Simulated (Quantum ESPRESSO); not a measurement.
# Band extrema and thermoelectric coefficients of ZnS (3C polytype, cell built by hand), part 2 of 5

How do electrons and holes move in ZnS (3C polytype, cell built by hand)? Find the band edges, their curvature and the transport coefficients against doping.

Quantum ESPRESSO 7.5; DFT PBEsol, scalar-relativistic, plane waves, GBRV ultrasoft pseudopotentials.

So far, gap on the ground-state mesh (eV): step 2 (a first look on a coarse mesh) 1.96.

### Step 3. Relaxing the structure

Band edges move by tens of meV for each per cent of volume, so cell and ions are relaxed before anything is read from the bands.

Contents of relax.in:

```
&control
   calculation = 'vc-relax'
   prefix = 'x'
   outdir = './tmp'
   pseudo_dir = './pseudo'
   tprnfor = .true.
   tstress = .true.
   forc_conv_thr = 2.0d-05
   etot_conv_thr = 1.0d-07
   nstep = 40
/
&system
   ibrav = 0
   nat = 2
   ntyp = 2
   ecutwfc = 45.0
   ecutrho = 270.0
   occupations = 'fixed'
   nbnd = 15
/
&electrons
   conv_thr = 1.0d-11
   mixing_beta = 0.7
   electron_maxstep = 100
/
&ions
/
&cell
   press_conv_thr = 0.1
/
ATOMIC_SPECIES
 Zn     65.3800  Zn.upf
 S      32.0600  S.upf
CELL_PARAMETERS angstrom
     0.000000000    2.703269000    2.703269000
     2.703269000    0.000000000    2.703269000
     2.703269000    2.703269000    0.000000000
ATOMIC_POSITIONS crystal
 Zn     0.000000000   0.000000000   0.000000000
 S      0.750000000   0.750000000   0.750000000
K_POINTS automatic
 8 8 8 0 0 0
```

On the command line:

```console
$ OMP_NUM_THREADS=1 mpirun -n 4 pw.x -nk 4 -in relax.in > relax.out
```

What it wrote:

```text
[banner, memory and clock lines left out]
Program PWSCF v.7.5

     Message from routine setup:
     using ibrav=0 with symmetry is DISCOURAGED, use correct ibrav instead

     G-vector sticks info

     bravais-lattice index     =            0
     lattice parameter (alat)  =       7.2244  a.u.
     unit-cell volume          =     266.6210 (a.u.)^3
     number of atoms/cell      =            2
     number of atomic types    =            2
     number of electrons       =        26.00
     number of Kohn-Sham states=           15
     kinetic-energy cutoff     =      45.0000  Ry
     charge density cutoff     =     270.0000  Ry
     scf convergence threshold =      1.0E-11
     mixing beta               =       0.7000
     number of iterations used =            8  plain     mixing
     energy convergence thresh.=      1.0E-07
     force convergence thresh. =      2.0E-05
     press convergence thresh. =      1.0E-01
     Exchange-correlation= SLA  PW   PSX  PSC
                           (   1   4  10   8   0   0   0)
     nstep                     =           40

     celldm(1)=   7.224422  celldm(2)=   0.000000  celldm(3)=   0.000000
     celldm(4)=   0.000000  celldm(5)=   0.000000  celldm(6)=   0.000000

     crystal axes: (cart. coord. in units of alat)
               a(1) = (   0.000000   0.707107   0.707107 )
               a(2) = (   0.707107   0.000000   0.707107 )
               a(3) = (   0.707107   0.707107   0.000000 )

     reciprocal axes: (cart. coord. in units 2 pi/alat)
               b(1) = ( -0.707107  0.707107  0.707107 )
               b(2) = (  0.707107 -0.707107  0.707107 )
               b(3) = (  0.707107  0.707107 -0.707107 )

     PseudoPot. # 1 for Zn read from file:
     ./pseudo/Zn.upf
     Pseudo is Ultrasoft, Zval = 20.0
     Using radial grid of  943 points,  6 beta functions with:
                l(1) =   0
                l(2) =   0
                l(3) =   1
                l(4) =   1
                l(5) =   2
                l(6) =   2
     Q(r) pseudized with  8 coefficients,  rinner =    1.100   1.100   1.100
                                                       1.100   1.100

     PseudoPot. # 2 for S  read from file:
     ./pseudo/S.upf
     Pseudo is Ultrasoft + core correction, Zval =  6.0
     Using radial grid of  907 points,  6 beta functions with:
                l(1) =   0
                l(2) =   0
                l(3) =   1
                l(4) =   1
                l(5) =   2
                l(6) =   2
     Q(r) pseudized with  8 coefficients,  rinner =    1.300   1.300   1.300
                                                       1.300   1.300

     atomic species   valence    mass     pseudopotential
     Zn               20.00    65.38000     Zn( 1.00)
     S                 6.00    32.06000     S ( 1.00)

     24 Sym. Ops. (no inversion) found

   Cartesian axes

     site n.     atom                  positions (alat units)
         1        Zn     tau(   1) = (   0.0000000   0.0000000   0.0000000  )
         2        S      tau(   2) = (   1.0606602   1.0606602   1.0606602  )

     number of k points=    29
                       cart. coord. in units 2pi/alat
        k(    1) = (   0.0000000   0.0000000   0.0000000), wk =   0.0039062
        k(    2) = (   0.0883883   0.0883883  -0.0883883), wk =   0.0312500
        k(    3) = (   0.1767767   0.1767767  -0.1767767), wk =   0.0312500
        k(    4) = (   0.2651650   0.2651650  -0.2651650), wk =   0.0312500
        k(    5) = (  -0.3535534  -0.3535534   0.3535534), wk =   0.0156250
        k(    6) = (   0.1767767   0.0000000   0.0000000), wk =   0.0234375
        k(    7) = (   0.2651650   0.0883883  -0.0883883), wk =   0.0937500
        k(    8) = (   0.3535534   0.1767767  -0.1767767), wk =   0.0937500
        k(    9) = (  -0.2651650  -0.4419417   0.4419417), wk =   0.0937500
        k(   10) = (  -0.1767767  -0.3535534   0.3535534), wk =   0.0937500
        k(   11) = (  -0.0883883  -0.2651650   0.2651650), wk =   0.0937500
        k(   12) = (   0.0000000  -0.1767767   0.1767767), wk =   0.0468750
        k(   13) = (   0.3535534   0.0000000   0.0000000), wk =   0.0234375
        k(   14) = (   0.4419417   0.0883883  -0.0883883), wk =   0.0937500
        k(   15) = (  -0.1767767  -0.5303301   0.5303301), wk =   0.0937500
        k(   16) = (  -0.0883883  -0.4419417   0.4419417), wk =   0.0937500
[...]
Dense  grid:    19891 G-vectors     FFT dimensions: (  40,  40,  40)

     Smooth grid:    10969 G-vectors     FFT dimensions: (  32,  32,  32)

     Initial potential from superposition of free atoms

     starting charge      25.9998, renormalised to      26.0000
     Starting wfcs are   17 randomized atomic wfcs

     per-process dynamical memory:    37.1 Mb

     Self-consistent Calculation

     iteration #  1     ecut=    45.00 Ry     beta= 0.70
     Davidson diagonalization with overlap
     ethr =  1.00E-02,  avg # of iterations =  3.4

     Threshold (ethr) on eigenvalues was too large:
     Diagonalizing with lowered threshold

     Davidson diagonalization with overlap
     ethr =  3.71E-04,  avg # of iterations =  2.0

     total energy              =    -485.32945689 Ry
     estimated scf accuracy    <       0.09733533 Ry

     iteration #  2     ecut=    45.00 Ry     beta= 0.70
     Davidson diagonalization with overlap
     ethr =  3.74E-04,  avg # of iterations =  2.6

     total energy              =    -485.35203175 Ry
     estimated scf accuracy    <       0.08752004 Ry

     iteration #  3     ecut=    45.00 Ry     beta= 0.70
     Davidson diagonalization with overlap
     ethr =  3.37E-04,  avg # of iterations =  2.0

     total energy              =    -485.37056039 Ry
     estimated scf accuracy    <       0.00232543 Ry

     iteration #  4     ecut=    45.00 Ry     beta= 0.70
     Davidson diagonalization with overlap
     ethr =  8.94E-06,  avg # of iterations =  3.6

     total energy              =    -485.37116890 Ry
     estimated scf accuracy    <       0.00017020 Ry

     iteration #  5     ecut=    45.00 Ry     beta= 0.70
     Davidson diagonalization with overlap
     ethr =  6.55E-07,  avg # of iterations =  2.3

     total energy              =    -485.37118343 Ry
     estimated scf accuracy    <       0.00000899 Ry

     iteration #  6     ecut=    45.00 Ry     beta= 0.70
     Davidson diagonalization with overlap
     ethr =  3.46E-08,  avg # of iterations =  3.4

     total energy              =    -485.37118670 Ry
     estimated scf accuracy    <       0.00000014 Ry

     iteration #  7     ecut=    45.00 Ry     beta= 0.70
     Davidson diagonalization with overlap
[...]
Pseudo is Ultrasoft + core correction, Zval =  6.0
     Using radial grid of  907 points,  6 beta functions with:
                l(1) =   0
                l(2) =   0
                l(3) =   1
                l(4) =   1
                l(5) =   2
                l(6) =   2
     Q(r) pseudized with  8 coefficients,  rinner =    1.300   1.300   1.300
                                                       1.300   1.300

     atomic species   valence    mass     pseudopotential
     Zn               20.00    65.38000     Zn( 1.00)
     S                 6.00    32.06000     S ( 1.00)

     24 Sym. Ops. (no inversion) found

   Cartesian axes

     site n.     atom                  positions (alat units)
         1        Zn     tau(   1) = (  -0.0000000  -0.0000000   0.0000000  )
         2        S      tau(   2) = (   1.0497168   1.0497168   1.0497168  )

     number of k points=    29
                       cart. coord. in units 2pi/alat
[...]
k(   22) = (   0.3572392   0.1786196   0.0000000), wk =   0.0937500
        k(   23) = (  -0.2679294  -0.4465490   0.6251686), wk =   0.1875000
        k(   24) = (  -0.1786196  -0.3572392   0.5358588), wk =   0.0937500
        k(   25) = (  -0.1786196  -0.5358588   0.7144784), wk =   0.0937500
        k(   26) = (  -0.0893098  -0.4465490   0.6251686), wk =   0.1875000
        k(   27) = (  -0.0000000  -0.3572392   0.5358588), wk =   0.0937500
        k(   28) = (  -0.7144784   0.1786196  -0.0000000), wk =   0.0468750
        k(   29) = (  -0.7144784   0.3572392  -0.0000000), wk =   0.0234375

     Dense  grid:    19579 G-vectors     FFT dimensions: (  40,  40,  40)

     Smooth grid:    10489 G-vectors     FFT dimensions: (  32,  32,  32)

     Initial potential from superposition of free atoms

     starting charge      25.9998, renormalised to      26.0000
     Starting wfcs are   17 randomized atomic wfcs

     per-process dynamical memory:    42.5 Mb

     Self-consistent Calculation

[...]
c_bands:  1 eigenvalues not converged
[...]
total energy              =    -485.37162730 Ry
[...]
iteration #  5     ecut=    45.00 Ry     beta= 0.70
     Davidson diagonalization with overlap
     ethr =  4.39E-07,  avg # of iterations =  2.3

     total energy              =    -485.37163771 Ry
     estimated scf accuracy    <       0.00000588 Ry

     iteration #  6     ecut=    45.00 Ry     beta= 0.70
     Davidson diagonalization with overlap
     ethr =  2.26E-08,  avg # of iterations =  2.9

     total energy              =    -485.37163954 Ry
     estimated scf accuracy    <       0.00000010 Ry

     iteration #  7     ecut=    45.00 Ry     beta= 0.70
     Davidson diagonalization with overlap
     ethr =  3.97E-10,  avg # of iterations =  4.8

     total energy              =    -485.37163963 Ry
     estimated scf accuracy    <       0.00000011 Ry

     iteration #  8     ecut=    45.00 Ry     beta= 0.70
     Davidson diagonalization with overlap
     ethr =  3.97E-10,  avg # of iterations =  2.0

     total energy              =    -485.37163965 Ry
     estimated scf accuracy    <          4.7E-10 Ry

     iteration #  9     ecut=    45.00 Ry     beta= 0.70
     Davidson diagonalization with overlap
     ethr =  1.79E-12,  avg # of iterations =  5.2

     total energy              =    -485.37163965 Ry
     estimated scf accuracy    <          1.3E-10 Ry

     iteration # 10     ecut=    45.00 Ry     beta= 0.70
     Davidson diagonalization with overlap
     ethr =  4.96E-13,  avg # of iterations =  2.1

     total energy              =    -485.37163965 Ry
     estimated scf accuracy    <          8.8E-13 Ry

     iteration # 11     ecut=    45.00 Ry     beta= 0.70
     Davidson diagonalization with overlap
     ethr =  1.00E-13,  avg # of iterations =  1.8

     total energy              =    -485.37163965 Ry
     estimated scf accuracy    <          2.2E-12 Ry

     iteration # 12     ecut=    45.00 Ry     beta= 0.70
     Davidson diagonalization with overlap
     ethr =  1.00E-13,  avg # of iterations =  1.0

     End of self-consistent calculation

          k = 0.0000 0.0000 0.0000 (  1363 PWs)   bands (ev):

[...]
k = 0.1786 0.1786-0.1786 (  1329 PWs)   bands (ev):

[...]
k = 0.2679 0.2679-0.2679 (  1323 PWs)   bands (ev):

[...]
k = 0.1786 0.0000-0.0000 (  1315 PWs)   bands (ev):

[...]
k = 0.2679 0.0893-0.0893 (  1329 PWs)   bands (ev):

[...]
k = 0.3572 0.1786-0.1786 (  1327 PWs)   bands (ev):

[...]
k = 0.3572 0.0000-0.0000 (  1331 PWs)   bands (ev):

[...]
k = 0.4465 0.0893-0.0893 (  1315 PWs)   bands (ev):

[...]
k = 0.5359 0.0000-0.0000 (  1303 PWs)   bands (ev):

[...]
k =-0.0893-0.6252 0.6252 (  1312 PWs)   bands (ev):

[...]
k =-0.0000-0.5359 0.5359 (  1306 PWs)   bands (ev):

[...]
k =-0.7145-0.0000 0.0000 (  1298 PWs)   bands (ev):

[...]
k = 0.3572 0.1786 0.0000 (  1322 PWs)   bands (ev):

  -117.5880 -71.9171 -71.9171 -71.9170  -5.5859   0.5819   0.7164   0.7434
     1.0872   1.1549   3.8310   5.2515   6.1128  11.8616  12.3217

          k =-0.2679-0.4465 0.6252 (  1313 PWs)   bands (ev):

  -117.5880 -71.9171 -71.9170 -71.9170  -5.2703   0.6850   0.7476   0.8846
     1.1306   1.1865   2.7256   4.7075   5.7191  11.9457  12.9390

          k =-0.1786-0.3572 0.5359 (  1316 PWs)   bands (ev):

  -117.5880 -71.9171 -71.9171 -71.9171  -5.1279   0.7070   0.7721   1.0448
     1.1258   1.3978   1.9622   4.5901   5.5156  11.9257  12.8457

          k =-0.1786-0.5359 0.7145 (  1314 PWs)   bands (ev):

  -117.5880 -71.9171 -71.9171 -71.9170  -5.1482   0.5979   0.8258   0.9043
     1.1636   1.2138   2.8562   4.5592   5.0354  11.4836  12.0224

          k =-0.0893-0.4465 0.6252 (  1312 PWs)   bands (ev):

  -117.5880 -71.9171 -71.9171 -71.9170  -5.0039   0.6785   0.8484   1.0022
     1.1286   1.4439   2.3112   4.0095   4.8673  11.8100  13.0192

          k =-0.0000-0.3572 0.5359 (  1318 PWs)   bands (ev):

  -117.5880 -71.9171 -71.9171 -71.9171  -5.0584   0.7096   0.8063   1.0368
     1.1057   1.3520   2.4176   3.8949   5.2066  12.2080  13.3288

          k =-0.7145 0.1786-0.0000 (  1302 PWs)   bands (ev):

  -117.5880 -71.9170 -71.9170 -71.9170  -4.9512   0.6022   0.9076   0.9631
     1.1644   1.4424   2.3229   4.4049   4.4433  11.1527  11.8562

          k =-0.7145 0.3572-0.0000 (  1316 PWs)   bands (ev):

  -117.5880 -71.9171 -71.9171 -71.9171  -4.9479   0.7046   0.8796   1.0392
     1.0720   1.5470   2.2898   4.1222   4.1993  12.6197  13.1764

     highest occupied, lowest unoccupied level (ev):     7.0738    9.1687

!    total energy              =    -485.37163965 Ry
     estimated scf accuracy    <          2.9E-14 Ry

     The total energy is the sum of the following terms:
     one-electron contribution =    -450.92118075 Ry
     hartree contribution      =     232.43440959 Ry
     xc contribution           =     -50.15416645 Ry
     ewald contribution        =    -216.73070204 Ry

     convergence has been achieved in  12 iterations

     Forces acting on atoms (cartesian axes, Ry/au):

     atom    1 type  1   force =     0.00000000    0.00000000    0.00000000
     atom    2 type  2   force =     0.00000000    0.00000000    0.00000000

     Total force =     0.000000     Total SCF correction =     0.000000

     Computing stress (Cartesian axis) and pressure

          total   stress  (Ry/bohr**3)                   (kbar)     P=        0.47
   0.00000316   0.00000000  -0.00000000            0.47        0.00       -0.00
  -0.00000000   0.00000316   0.00000000           -0.00        0.47        0.00
   0.00000000   0.00000000   0.00000316            0.00        0.00        0.47

     XML data file, charge density, pseudopotentials, collected wavefunctions
```

Wall time 33 s (4 MPI ranks of Intel Xeon at 2.70GHz, shared host); peak memory 0.08 GiB.

Relaxation path:

```tsv
step	energy less that of the first step (eV)	largest force (eV/Å)	volume (Å³)
1	0.0000	0.0000	39.51
2	-0.0054	0.0000	39.05
3	-0.0088	0.0000	38.37
4	-0.0089	0.0000	38.30
5	-0.0089	0.0000	38.30
6	-0.0062	0.0000	38.30
```

```tsv
conventional cell, symmetrised	before	after	change
a (Å)	5.407	5.351	-1.0 %
b (Å)	5.407	5.351	-1.0 %
c (Å)	5.407	5.351	-1.0 %
volume (Å³/atom)	19.75	19.15	-3.1 %
```

Final coordinates:

```cif
data_structure
_symmetry_space_group_name_H-M 'P 1'
_symmetry_Int_Tables_number 1
_cell_length_a 3.7836
_cell_length_b 3.7836
_cell_length_c 3.7836
_cell_angle_alpha 60.000
_cell_angle_beta 60.000
_cell_angle_gamma 60.000
_cell_volume 38.30
loop_
_atom_site_label
_atom_site_type_symbol
_atom_site_fract_x
_atom_site_fract_y
_atom_site_fract_z
_atom_site_occupancy
Zn1 Zn 0.00000 0.00000 0.00000 1
S2 S 0.75000 0.75000 0.75000 1
```

This step gave:

```yaml
free_energy: -6603.8176 eV
energy_per_atom: -3301.9088 eV
volume_per_atom: 19.15 Å³
pressure: 0.04700 GPa
gap_on_the_ground_state_mesh: 2.095 eV
```

The cell shrank by 3.1 % in volume.

(Continued in part 3 of 5.)

[Launcher and loader lines and one remark on files are left out of these logs.]

[Logs are printed without paths, hosts, clocks, repeated set-up lines and the standing remarks that a program may print on its own settings, such as how far it seeks lower states.]

[Hosts, paths, dates, database ids (printed as entryN), source tags and the programs' standing remarks are cut or masked in the printed files.]
